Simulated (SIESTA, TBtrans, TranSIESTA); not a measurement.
# 5 atomic layers of ZnSe(001), Se-terminated, between Ag(100) leads (relaxed at zero bias, lead layers held): electron transport, first of a series, part 3 of 4

Aim: the trend of the conductance over a series that starts from 5 atomic layers of ZnSe(001), Se-terminated, between Ag(100) leads (relaxed at zero bias, lead layers held). The current runs along the third cell vector; the first and last atoms are layers of the leads.

SIESTA 5.4.2 and TBtrans 5.4.2; PBE, numerical atomic orbitals (DZP), PseudoDojo norm-conserving files converted to PSML; Green functions with half-infinite leads (the session's first sound run).

So far. Step 3 (One principal layer of the lead): SIESTA lists orbital radii in bohr. The longest on the lead's atoms, 6.90 bohr, is 3.65 Å, so two such orbitals overlap up to 7.30 Å; the nearest atoms of layers two apart are 10.58 Å apart. The projectors of the pseudopotentials let the Hamiltonian reach a little farther than the overlap. Step 4 (The junction at zero bias, 31 atoms, case layers 5): This run is periodic; the leads' self-energies come in only at the next step.

## (5) T(E) at 0 V, 31 atoms, case layers 5

This step: PBE, numerical atomic orbitals (DZP), PseudoDojo norm-conserving files converted to PSML; Hamiltonian of the periodic cell between leads' self-energies (TBtrans 5.4.2).

With the Hamiltonian fixed, the transmission follows on an energy grid along the real axis; no further self-consistency is needed.

Input file TBT.fdf:

```
TS.Voltage 0 eV
TBT.HS DEV.TSHS
%block TBT.k
  12 0 0 0.0
  0 12 0 0.0
  0 0 1 0.0
%endblock TBT.k
%block TBT.Contour.line
  from -1.02 eV to 1.02 eV
  delta 0.04 eV
  method mid-rule
%endblock TBT.Contour.line
TBT.T.Bulk true
TBT.DOS.Gf true
TBT.T.Eig 0
TBT.Elecs.Eta 0.0001 eV
%include DEV.fdf
```

Launch:

```console
$ OMP_NUM_THREADS=1 mpirun -n 4 tbtrans TBT.fdf > s0.tbt0.out
```

Output:

```text
[set-up: chosen lines alone; mixer, timer, moment and ruler lines and repeats of a warning are left out throughout]
                           *  WELCOME TO TBtrans  *
reinit: Reading from file TBT.fdf
reinit: System Label: DEV
tbt: Number of transport k-points = 74
tbt: Electronic temperature (reference)             =  300.0000 K
tbt: No applied bias
tbt:           >> Electrodes <<
tbt: >> Left
tbt:   Chemical shift                               =    0.000000 eV
tbt:   Electronic temperature                       =  300.000000 K
tbt:   Electrode self-energy imaginary Eta          =  0.1000E-03 eV
tbt: >> Right
tbt:   Chemical shift                               =    0.000000 eV
tbt:   Electronic temperature                       =  300.000000 K
tbt:   Electrode self-energy imaginary Eta          =  0.1000E-03 eV
ts:              >> TBtrans contour <<
 Left principal cell is perfect!
 Right principal cell is perfect!
Region (15): [A]-device
  [ 9 -- 23 ]
  [ 1 -- 8 ]
  [ 9 -- 14 ]
  [ 24 -- 31 ]
  [ 17 -- 23 ]
Region (3): [TRI] device region
tbt: [memory] sum of electrode and sparse: 11.062 MB
tbt: Estimated file size of DEV.TBT.nc: 8.489 MB
[...]
Currents (ensure entire Fermi function window):
Left -> Right, V [V] / I [A]:  0.00000     V /  0.00000     A
Left -> Right, V [V] / P [W]:  0.00000     V /  0.00000     W
```

It took 6.9 min on 4 MPI ranks of Arm Neoverse V1, shared host; peak memory 0.22 GiB.

Numbers from this step:

- transmission at the Fermi level: 0.05981
- open channels of the lead: 1.840
- conductance: 0.05988 G₀
- conductance per area: 2.69e13 S/m²
- thermopower: 1.676 μV/K

One spin. Table of transmission by energy, zero at the Fermi level:

| energy (eV) | transmission |
| --- | --- |
| -1.000 | 0.165 |
| -0.960 | 0.149 |
| -0.880 | 0.118 |
| -0.840 | 0.126 |
| -0.800 | 0.158 |
| -0.720 | 0.0965 |
| -0.680 | 0.119 |
| -0.640 | 0.146 |
| -0.560 | 0.0876 |
| -0.520 | 0.0814 |
| -0.440 | 0.0742 |
| -0.400 | 0.0717 |
| -0.360 | 0.0696 |
| -0.280 | 0.0663 |
| -0.240 | 0.0650 |
| -0.200 | 0.0638 |
| -0.120 | 0.0619 |
| -0.080 | 0.0611 |
| -0.040 | 0.0604 |
| 0.000 | 0.0598 |
| 0.040 | 0.0593 |
| 0.080 | 0.0589 |
| 0.120 | 0.0585 |
| 0.200 | 0.0594 |
| 0.240 | 0.0600 |
| 0.280 | 0.0606 |
| 0.360 | 0.0629 |
| 0.400 | 0.0642 |
| 0.440 | 0.0654 |
| 0.520 | 0.0677 |
| 0.560 | 0.0690 |
| 0.640 | 0.0718 |
| 0.680 | 0.0734 |
| 0.720 | 0.0750 |
| 0.800 | 0.0789 |
| 0.840 | 0.0812 |
| 0.880 | 0.0838 |
| 0.960 | 0.0901 |
| 1.000 | 0.0938 |

At the mean Fermi level; k in fractions of b1, b2. Transmission by k, the first 40 of 74 rows:

| k1 | k2 | weight | t |
| --- | --- | --- | --- |
| -0.4167 | 0 | 0.01389 | 0.1991 |
| -0.3333 | 0 | 0.01389 | 0.1801 |
| -0.25 | 0 | 0.01389 | 0.1699 |
| -0.1667 | 0 | 0.01389 | 0.02489 |
| -0.08333 | 0 | 0.01389 | 0.2199 |
| 0 | 0 | 0.006944 | 0.423 |
| 0.5 | 0 | 0.006944 | 0.2054 |
| -0.4167 | 0.08333 | 0.01389 | 0.1243 |
| -0.3333 | 0.08333 | 0.01389 | 0.1097 |
| -0.25 | 0.08333 | 0.01389 | 0.09466 |
| -0.1667 | 0.08333 | 0.01389 | 0.006723 |
| -0.08333 | 0.08333 | 0.01389 | 0.1033 |
| 0 | 0.08333 | 0.01389 | 0.2205 |
| 0.08333 | 0.08333 | 0.01389 | 0.1033 |
| 0.1667 | 0.08333 | 0.01389 | 0.006723 |
| 0.25 | 0.08333 | 0.01389 | 0.09466 |
| 0.3333 | 0.08333 | 0.01389 | 0.1097 |
| 0.4167 | 0.08333 | 0.01389 | 0.1243 |
| 0.5 | 0.08333 | 0.01389 | 0.1313 |
| -0.4167 | 0.1667 | 0.01389 | 0.02964 |
| -0.3333 | 0.1667 | 0.01389 | 0.02592 |
| -0.25 | 0.1667 | 0.01389 | 0.01652 |
| -0.1667 | 0.1667 | 0.01389 | 2.25e-4 |
| -0.08333 | 0.1667 | 0.01389 | 0.006724 |
| 0 | 0.1667 | 0.01389 | 0.02504 |
| 0.08333 | 0.1667 | 0.01389 | 0.006724 |
| 0.1667 | 0.1667 | 0.01389 | 2.25e-4 |
| 0.25 | 0.1667 | 0.01389 | 0.01652 |
| 0.3333 | 0.1667 | 0.01389 | 0.02592 |
| 0.4167 | 0.1667 | 0.01389 | 0.02964 |
| 0.5 | 0.1667 | 0.01389 | 0.03396 |
| -0.4167 | 0.25 | 0.01389 | 5.87e-4 |
| -0.3333 | 0.25 | 0.01389 | 0.001509 |
| -0.25 | 0.25 | 0.01389 | 6.87e-5 |
| -0.1667 | 0.25 | 0.01389 | 0.01646 |
| -0.08333 | 0.25 | 0.01389 | 0.09298 |
| 0 | 0.25 | 0.01389 | 0.1669 |
| 0.08333 | 0.25 | 0.01389 | 0.09298 |
| 0.1667 | 0.25 | 0.01389 | 0.01646 |
| 0.25 | 0.25 | 0.01389 | 6.87e-5 |

Mulliken DOS an atom, one spin over height of the atomic layer and energy from the Fermi level.

Ten even steps from '_' (0.02 states/eV) to '@' (0.72 states/eV), each cell a mean:
```
....__________......
....__________......
....__________......
....__________......
....__________......
....__________......
....__________......
....__________......
....__________......
....____________....
....__________......
....__________......
....__________......
....__________......
......______........
......______........
......______........
....--______++......
....++__..__**::....
....++__::__@@::....
....--__..__--......
....==__..__++......
```
Columns: height of the atomic layer (Å) from 9.30 to 24.8 (not evenly spaced); rows upwards: energy from the Fermi level (eV) from -1 to 1.

One spin. Open channels of the lead against energy, zero at the Fermi level:

energy (eV), open channels of the lead and a bar from the least value:
```
   -1.000       1.53 
   -0.920       1.56 ##
   -0.800       1.67 #########
   -0.720       1.67 #########
   -0.600       1.67 #########
   -0.520       1.70 ###########
   -0.440       1.76 ###############
   -0.320       1.81 ###################
   -0.240       1.78 #################
   -0.160       1.84 #####################
   -0.040       1.84 #####################
    0.000       1.84 #####################
    0.040       1.84 #####################
    0.160       1.78 #################
    0.240       1.87 #######################
    0.320       1.92 ##########################
    0.440       1.87 #######################
    0.520       1.92 ##########################
    0.600       1.92 ##########################
    0.720       1.92 ##########################
    0.800       1.98 ##############################
    0.920       1.92 ##########################
    1.000       1.92 ##########################
```

One spin; device region. Table of density of states, device by energy, zero at the Fermi level; read off at these points:

| energy (eV) | density of states, device (states/eV) |
| --- | --- |
| -1.000 | 2.53 |
| -0.920 | 1.86 |
| -0.800 | 2.20 |
| -0.760 | 3.84 |
| -0.720 | 1.81 |
| -0.640 | 2.98 |
| -0.600 | 1.64 |
| -0.520 | 1.45 |
| -0.440 | 1.59 |
| -0.320 | 1.50 |
| -0.240 | 1.39 |
| -0.160 | 1.43 |
| -0.040 | 1.41 |
| 0.000 | 1.39 |
| 0.040 | 1.38 |
| 0.160 | 1.30 |
| 0.240 | 1.35 |
| 0.320 | 1.51 |
| 0.440 | 1.29 |
| 0.520 | 1.40 |
| 0.600 | 1.40 |
| 0.720 | 1.37 |
| 0.800 | 1.36 |
| 0.920 | 1.34 |
| 1.000 | 1.36 |

The conductance is 0.0599 G0. The thermopower is positive, since T(E) falls through the Fermi level. By hand: With G0 = 2e²/h = 77.48 µS, G = 0.0599 × 77.48 µS = 4.64 µS, a resistance of 216 kΩ a cell. Mott's formula S = −(π²k²T/3e) d ln T/dE has the factor 7.33 µV/K × eV at 300 K; T(−0.05 eV) = 0.06057 and T(+0.05 eV) = 0.05920 give a slope of -0.229 per eV and S ≈ 1.68 µV/K, against 1.68 from the full integral. Per area that is a resistance of 0.0371 Ω µm².

## (6) Self-consistent junction, 0 V, 35 atoms, case layers 9

This step: PBE, numerical atomic orbitals (DZP), PseudoDojo norm-conserving files converted to PSML; periodic run of the junction (SIESTA 5.4.2).

System of this step: 9 atomic layers of ZnSe(001), Se-terminated, between Ag(100) leads as built, then relaxed. The cell holds 35 atoms: 26 Ag, 5 Se and 4 Zn. Cell: a = 4.150 Å, b = 4.150 Å, c = 39.696 Å, α = 90.0°, β = 90.0°, γ = 90.0°. Regions: left electrode layer, 8 atoms (8 Ag); scattering region, 19 atoms (10 Ag, 5 Se and 4 Zn); right electrode layer, 8 atoms (8 Ag). The structure's axis is c.

Changed here: layers 9.

Input file DEV.fdf:

```
SystemLabel DEV
NumberOfAtoms 35
NumberOfSpecies 3
%block ChemicalSpeciesLabel
  1 47 Ag
  2 34 Se
  3 30 Zn
%endblock ChemicalSpeciesLabel
LatticeConstant 1.0 Ang
%block LatticeVectors
  4.150000 0.000000 0.000000
  0.000000 4.150000 0.000000
  0.000000 0.000000 39.695937
%endblock LatticeVectors
AtomicCoordinatesFormat Ang
%block AtomicCoordinatesAndAtomicSpecies
  0.000000 0.000000 1.037500 1
  2.075000 2.075000 1.037500 1
  2.075000 0.000000 3.112500 1
  0.000000 2.075000 3.112500 1
  0.000000 0.000000 5.187500 1
  2.075000 2.075000 5.187500 1
  2.075000 0.000000 7.262500 1
  0.000000 2.075000 7.262500 1
  0.000000 0.000000 9.312371 1
  2.075000 2.075000 9.314347 1
  2.075000 0.000000 11.298836 1
  0.000000 2.075000 11.432739 1
  0.000000 0.000000 13.244083 2
  2.075000 -0.000000 14.653998 3
  2.075000 2.075000 16.022262 2
  -0.000000 2.075000 17.407752 3
  -0.000000 0.000000 18.810355 2
  2.075000 -0.000000 20.212104 3
  2.075000 2.075000 21.598048 2
  0.000000 2.075000 22.966167 3
  0.000000 0.000000 24.373030 2
  2.075000 -0.000000 26.188417 1
  -0.000000 2.075000 26.323519 1
  -0.000000 -0.000000 28.312001 1
  2.075000 2.075000 28.310029 1
  2.075000 -0.000000 30.365683 1
  -0.000000 2.075000 30.367743 1
  0.000000 0.000000 32.433437 1
  2.075000 2.075000 32.433437 1
  2.075000 0.000000 34.508437 1
  0.000000 2.075000 34.508437 1
  0.000000 0.000000 36.583437 1
  2.075000 2.075000 36.583437 1
  2.075000 0.000000 38.658437 1
  0.000000 2.075000 38.658437 1
%endblock AtomicCoordinatesAndAtomicSpecies
XC.Functional GGA
XC.Authors PBE
PAO.BasisSize DZP
PAO.EnergyShift 0.01 Ry
PAO.SplitNorm 0.15
Mesh.Cutoff 300 Ry
ElectronicTemperature 300 K
Spin non-polarized
MaxSCFIterations 200
SCF.MustConverge true
SCF.DM.Tolerance 0.0001
SCF.H.Tolerance 0.001 eV
SCF.Mixer.Method Pulay
SCF.Mixer.Weight 0.05
SCF.Mixer.History 10
WriteMullikenPop 1
%block kgrid.MonkhorstPack
  6 0 0 0.0
  0 6 0 0.0
  0 0 2 0.0
%endblock kgrid.MonkhorstPack
%block TS.Elecs
  Left
  Right
%endblock TS.Elecs
%block TS.Elec.Left
  HS ELEC.TSHS
  DM-init bulk
  chemical-potential Left
  semi-inf-direction -A3
  electrode-position 1
  bulk true
  Eta 0.0001 eV
  Out-of-core true
  tbt.Out-of-core false
%endblock TS.Elec.Left
%block TS.Elec.Right
  HS ELEC.TSHS
  DM-init bulk
  chemical-potential Right
  semi-inf-direction +A3
  electrode-position end -1
  bulk true
  Eta 0.0001 eV
  Out-of-core true
  tbt.Out-of-core false
%endblock TS.Elec.Right
%block TS.ChemPots
  Left
  Right
%endblock TS.ChemPots
%block TS.ChemPot.Left
  mu V/2
  contour.eq
    begin
      C-Left
      T-Left
    end
%endblock TS.ChemPot.Left
%block TS.Contour.C-Left
  part circle
  from -150.0 eV + V/2 to -10 kT + V/2
  points 40
  method g-legendre
%endblock TS.Contour.C-Left
%block TS.Contour.T-Left
  part tail
  from prev to inf
  points 10
  method g-fermi
%endblock TS.Contour.T-Left
%block TS.ChemPot.Right
  mu -V/2
  contour.eq
    begin
      C-Right
      T-Right
    end
%endblock TS.ChemPot.Right
%block TS.Contour.C-Right
  part circle
  from -150.0 eV - V/2 to -10 kT - V/2
  points 40
  method g-legendre
%endblock TS.Contour.C-Right
%block TS.Contour.T-Right
  part tail
  from prev to inf
  points 10
  method g-fermi
%endblock TS.Contour.T-Right
TS.Elecs.Neglect.Principal true
TS.Contours.Eq.Pole 2.5 eV
%block TS.Contours.nEq
  neq
%endblock TS.Contours.nEq
%block TS.Contour.nEq.neq
  part line
  from -|V|/2 - 5 kT to |V|/2 + 5 kT
  delta 0.02 eV
  method mid-rule
%endblock TS.Contour.nEq.neq
Diag.ParallelOverK true
SaveElectrostaticPotential true
DM.UseSaveDM true
SolutionMethod diagon
TS.HS.Save true
```

Launch:

```console
$ OMP_NUM_THREADS=1 mpirun -n 4 siesta DEV.fdf > s1.scf0.out
```

Output:

```text
[...]
initatomlists: Number of atoms, orbitals, and projectors:     35   660   630
siesta: k-grid: Number of k-points = 46
Attempting to read DM from file... Failed...
InitMesh: MESH = 48 x 48 x 432 = 995328
[...]
iscf     Eharris(eV)        E_KS(eV)     FreeEng(eV)     dDmax    Ef(eV) dHmax(eV)
[...]
scf:   24  -148881.969861  -148881.969861  -148881.986148  0.000105 -2.248113  0.001547
   scf:   25  -148881.969861  -148881.969861  -148881.986149  0.000030 -2.248136  0.001313
   scf:   26  -148881.969861  -148881.969861  -148881.986149  0.000028 -2.248190  0.001201
   scf:   27  -148881.969861  -148881.969861  -148881.986149  0.000037 -2.248166  0.000885
[...]
SCF Convergence by DM+H criterion
max |DM_out - DM_in|         :     0.0000373707
max |H_out - H_in|      (eV) :     0.0008847431
SCF cycle converged after 27 iterations
siesta:         Total = -148881.969861
siesta:         Fermi =      -2.248166
Job completed
```

It took 8.1 min on 4 MPI ranks; peak memory 1.4 GiB.

Numbers from this step:

| Quantity | Value |
| --- | --- |
| free energy | -148881.9861 eV |
| Fermi energy | -2.248 eV |
| orbitals | 660 |
| lead step | -0.01508 eV |

Counted from each run's Fermi level, the end layer's on-site energies lie 0.015 eV from those of the bulk electrode, a small step on average.

## (7) T(E) at 0 V, 35 atoms, case layers 9

This step: PBE, numerical atomic orbitals (DZP), PseudoDojo norm-conserving files converted to PSML; Hamiltonian of the periodic cell between leads' self-energies (TBtrans 5.4.2).

TBT.fdf is that of step 5.

Launch:

```console
$ OMP_NUM_THREADS=1 mpirun -n 4 tbtrans TBT.fdf > s1.tbt0.out
```

Output:

```text
[set-up: chosen lines alone; mixer, timer, moment and ruler lines and repeats of a warning are left out throughout]
                           *  WELCOME TO TBtrans  *
reinit: Reading from file TBT.fdf
reinit: System Label: DEV
tbt: Number of transport k-points = 74
tbt: Electronic temperature (reference)             =  300.0000 K
tbt: No applied bias
tbt:           >> Electrodes <<
tbt: >> Left
tbt:   Chemical shift                               =    0.000000 eV
tbt:   Electronic temperature                       =  300.000000 K
[...]
tbt:   Electronic temperature                       =  300.000000 K
tbt:   Electrode self-energy imaginary Eta          =  0.1000E-03 eV
ts:              >> TBtrans contour <<
 Left principal cell is perfect!
 Right principal cell is perfect!
Region (19): [A]-device
  [ 9 -- 27 ]
  [ 1 -- 8 ]
  [ 9 -- 14 ]
  [ 28 -- 35 ]
  [ 21 -- 27 ]
Region (4): [TRI] device region
tbt: [memory] sum of electrode and sparse: 11.666 MB
tbt: Estimated file size of DEV.TBT.nc: 9.554 MB
[...]
Currents (ensure entire Fermi function window):
Left -> Right, V [V] / I [A]:  0.00000     V /  0.00000     A
Left -> Right, V [V] / P [W]:  0.00000     V /  0.00000     W
```

Elapsed: 7 min, on 4 MPI ranks; peak memory 0.23 GiB.

One spin. Transmission against energy, zero at the Fermi level:

energy (eV), transmission and a bar from the least value:
```
   -1.000     0.0155 ############
   -0.960     0.0173 ##############
   -0.920     0.0224 ####################
   -0.880     0.0176 ###############
   -0.840     0.0312 ##############################
   -0.800     0.0161 #############
   -0.760     0.0306 #############################
   -0.720     0.0089 #####
   -0.680     0.0105 #######
   -0.640     0.0120 ########
   -0.560     0.0070 ###
   -0.520     0.0065 ##
   -0.440     0.0058 #
   -0.400     0.0055 #
   -0.360     0.0053 #
   -0.280     0.0050 
   -0.240     0.0049 
   -0.200     0.0048 
   -0.120     0.0047 
   -0.080     0.0046 
   -0.040     0.0046 
    0.000     0.0046 
    0.040     0.0047 
    0.080     0.0047 
    0.120     0.0048 
    0.200     0.0051 #
    0.240     0.0053 #
    0.280     0.0055 #
    0.360     0.0061 ##
    0.400     0.0065 ##
    0.440     0.0069 ###
    0.520     0.0080 ####
    0.560     0.0087 #####
    0.640     0.0104 ######
    0.680     0.0114 ########
    0.720     0.0126 #########
    0.800     0.0156 ############
    0.840     0.0175 ###############
    0.880     0.0196 #################
    0.960     0.0249 #######################
    1.000     0.0281 ##########################
```

The conductance is 0.00466 G0, 0.078 times that of the case layers 5. Per area that is a resistance of 0.477 Ω µm².

## (8) Transmission at zero bias, 39 atoms, case layers 13

System of this step: 13 atomic layers of ZnSe(001), Se-terminated, between Ag(100) leads as built, then relaxed. The cell holds 39 atoms: 26 Ag, 7 Se and 6 Zn. Cell: a = 4.150 Å, b = 4.150 Å, c = 45.320 Å, α = 90.0°, β = 90.0°, γ = 90.0°. Regions: left electrode layer, 8 atoms (8 Ag); scattering region, 23 atoms (10 Ag, 7 Se and 6 Zn); right electrode layer, 8 atoms (8 Ag). The structure's axis is c.

Changed here: layers 13. The self-consistent run for this step, of the same form as before, is left out; it ended after 27 cycles.

TBT.fdf is that of step 7.

Launch:

```console
$ OMP_NUM_THREADS=1 mpirun -n 4 tbtrans TBT.fdf > s2.tbt0.out
```

Output:

```text
[set-up: chosen lines alone; mixer, timer, moment and ruler lines and repeats of a warning are left out throughout]
                           *  WELCOME TO TBtrans  *
reinit: Reading from file TBT.fdf
reinit: System Label: DEV
tbt: Number of transport k-points = 74
tbt: Electronic temperature (reference)             =  300.0000 K
tbt: No applied bias
tbt:           >> Electrodes <<
tbt: >> Left
tbt:   Chemical shift                               =    0.000000 eV
tbt:   Electronic temperature                       =  300.000000 K
[...]
tbt:   Electronic temperature                       =  300.000000 K
tbt:   Electrode self-energy imaginary Eta          =  0.1000E-03 eV
ts:              >> TBtrans contour <<
 Left principal cell is perfect!
 Right principal cell is perfect!
Region (23): [A]-device
  [ 9 -- 31 ]
  [ 1 -- 8 ]
  [ 9 -- 14 ]
  [ 32 -- 39 ]
  [ 25 -- 31 ]
Region (5): [TRI] device region
tbt: [memory] sum of electrode and sparse: 12.263 MB
tbt: Estimated file size of DEV.TBT.nc: 10.620 MB
[...]
Currents (ensure entire Fermi function window):
Left -> Right, V [V] / I [A]:  0.00000     V /  0.00000     A
Left -> Right, V [V] / P [W]:  0.00000     V /  0.00000     W
```

The job ended after 6.7 min (4 MPI ranks; peak memory 0.23 GiB).

One spin. Transmission against energy, zero at the Fermi level:

| energy (eV) | transmission |
| --- | --- |
| -1.000 | 0.00555 |
| -0.920 | 0.0275 |
| -0.800 | 0.00255 |
| -0.720 | 0.00174 |
| -0.600 | 0.00131 |
| -0.520 | 0.00111 |
| -0.440 | 9.9e-4 |
| -0.320 | 9.1e-4 |
| -0.240 | 8.9e-4 |
| -0.160 | 9.1e-4 |
| -0.040 | 0.00100 |
| 0.000 | 0.00105 |
| 0.040 | 0.00112 |
| 0.160 | 0.00143 |
| 0.240 | 0.00178 |
| 0.320 | 0.00232 |
| 0.440 | 0.00375 |
| 0.520 | 0.00537 |
| 0.600 | 0.00756 |
| 0.720 | 0.0111 |
| 0.800 | 0.0146 |
| 0.920 | 0.0276 |
| 1.000 | 0.0332 |

The conductance is 0.00106 G0, 0.018 times that of the case layers 5. The thermopower is negative, since T(E) rises through the Fermi level. A single transverse k-point gives 72 % of T at the Fermi level, so the value hangs on the mesh. Per area that is a resistance of 2.09 Ω µm².

(Continued in part 4 of 4.)

[Logs are printed without paths, hosts, clocks, repeated set-up lines and the standing remarks that a program may print on its own settings, such as how far it seeks lower states.]

[Hosts, paths, dates, database ids (printed as entryN), source tags and the programs' standing remarks are cut or masked in the printed files.]

[The hand estimate by Mott's formula is printed only where it lies within 25 % of the full integral.]
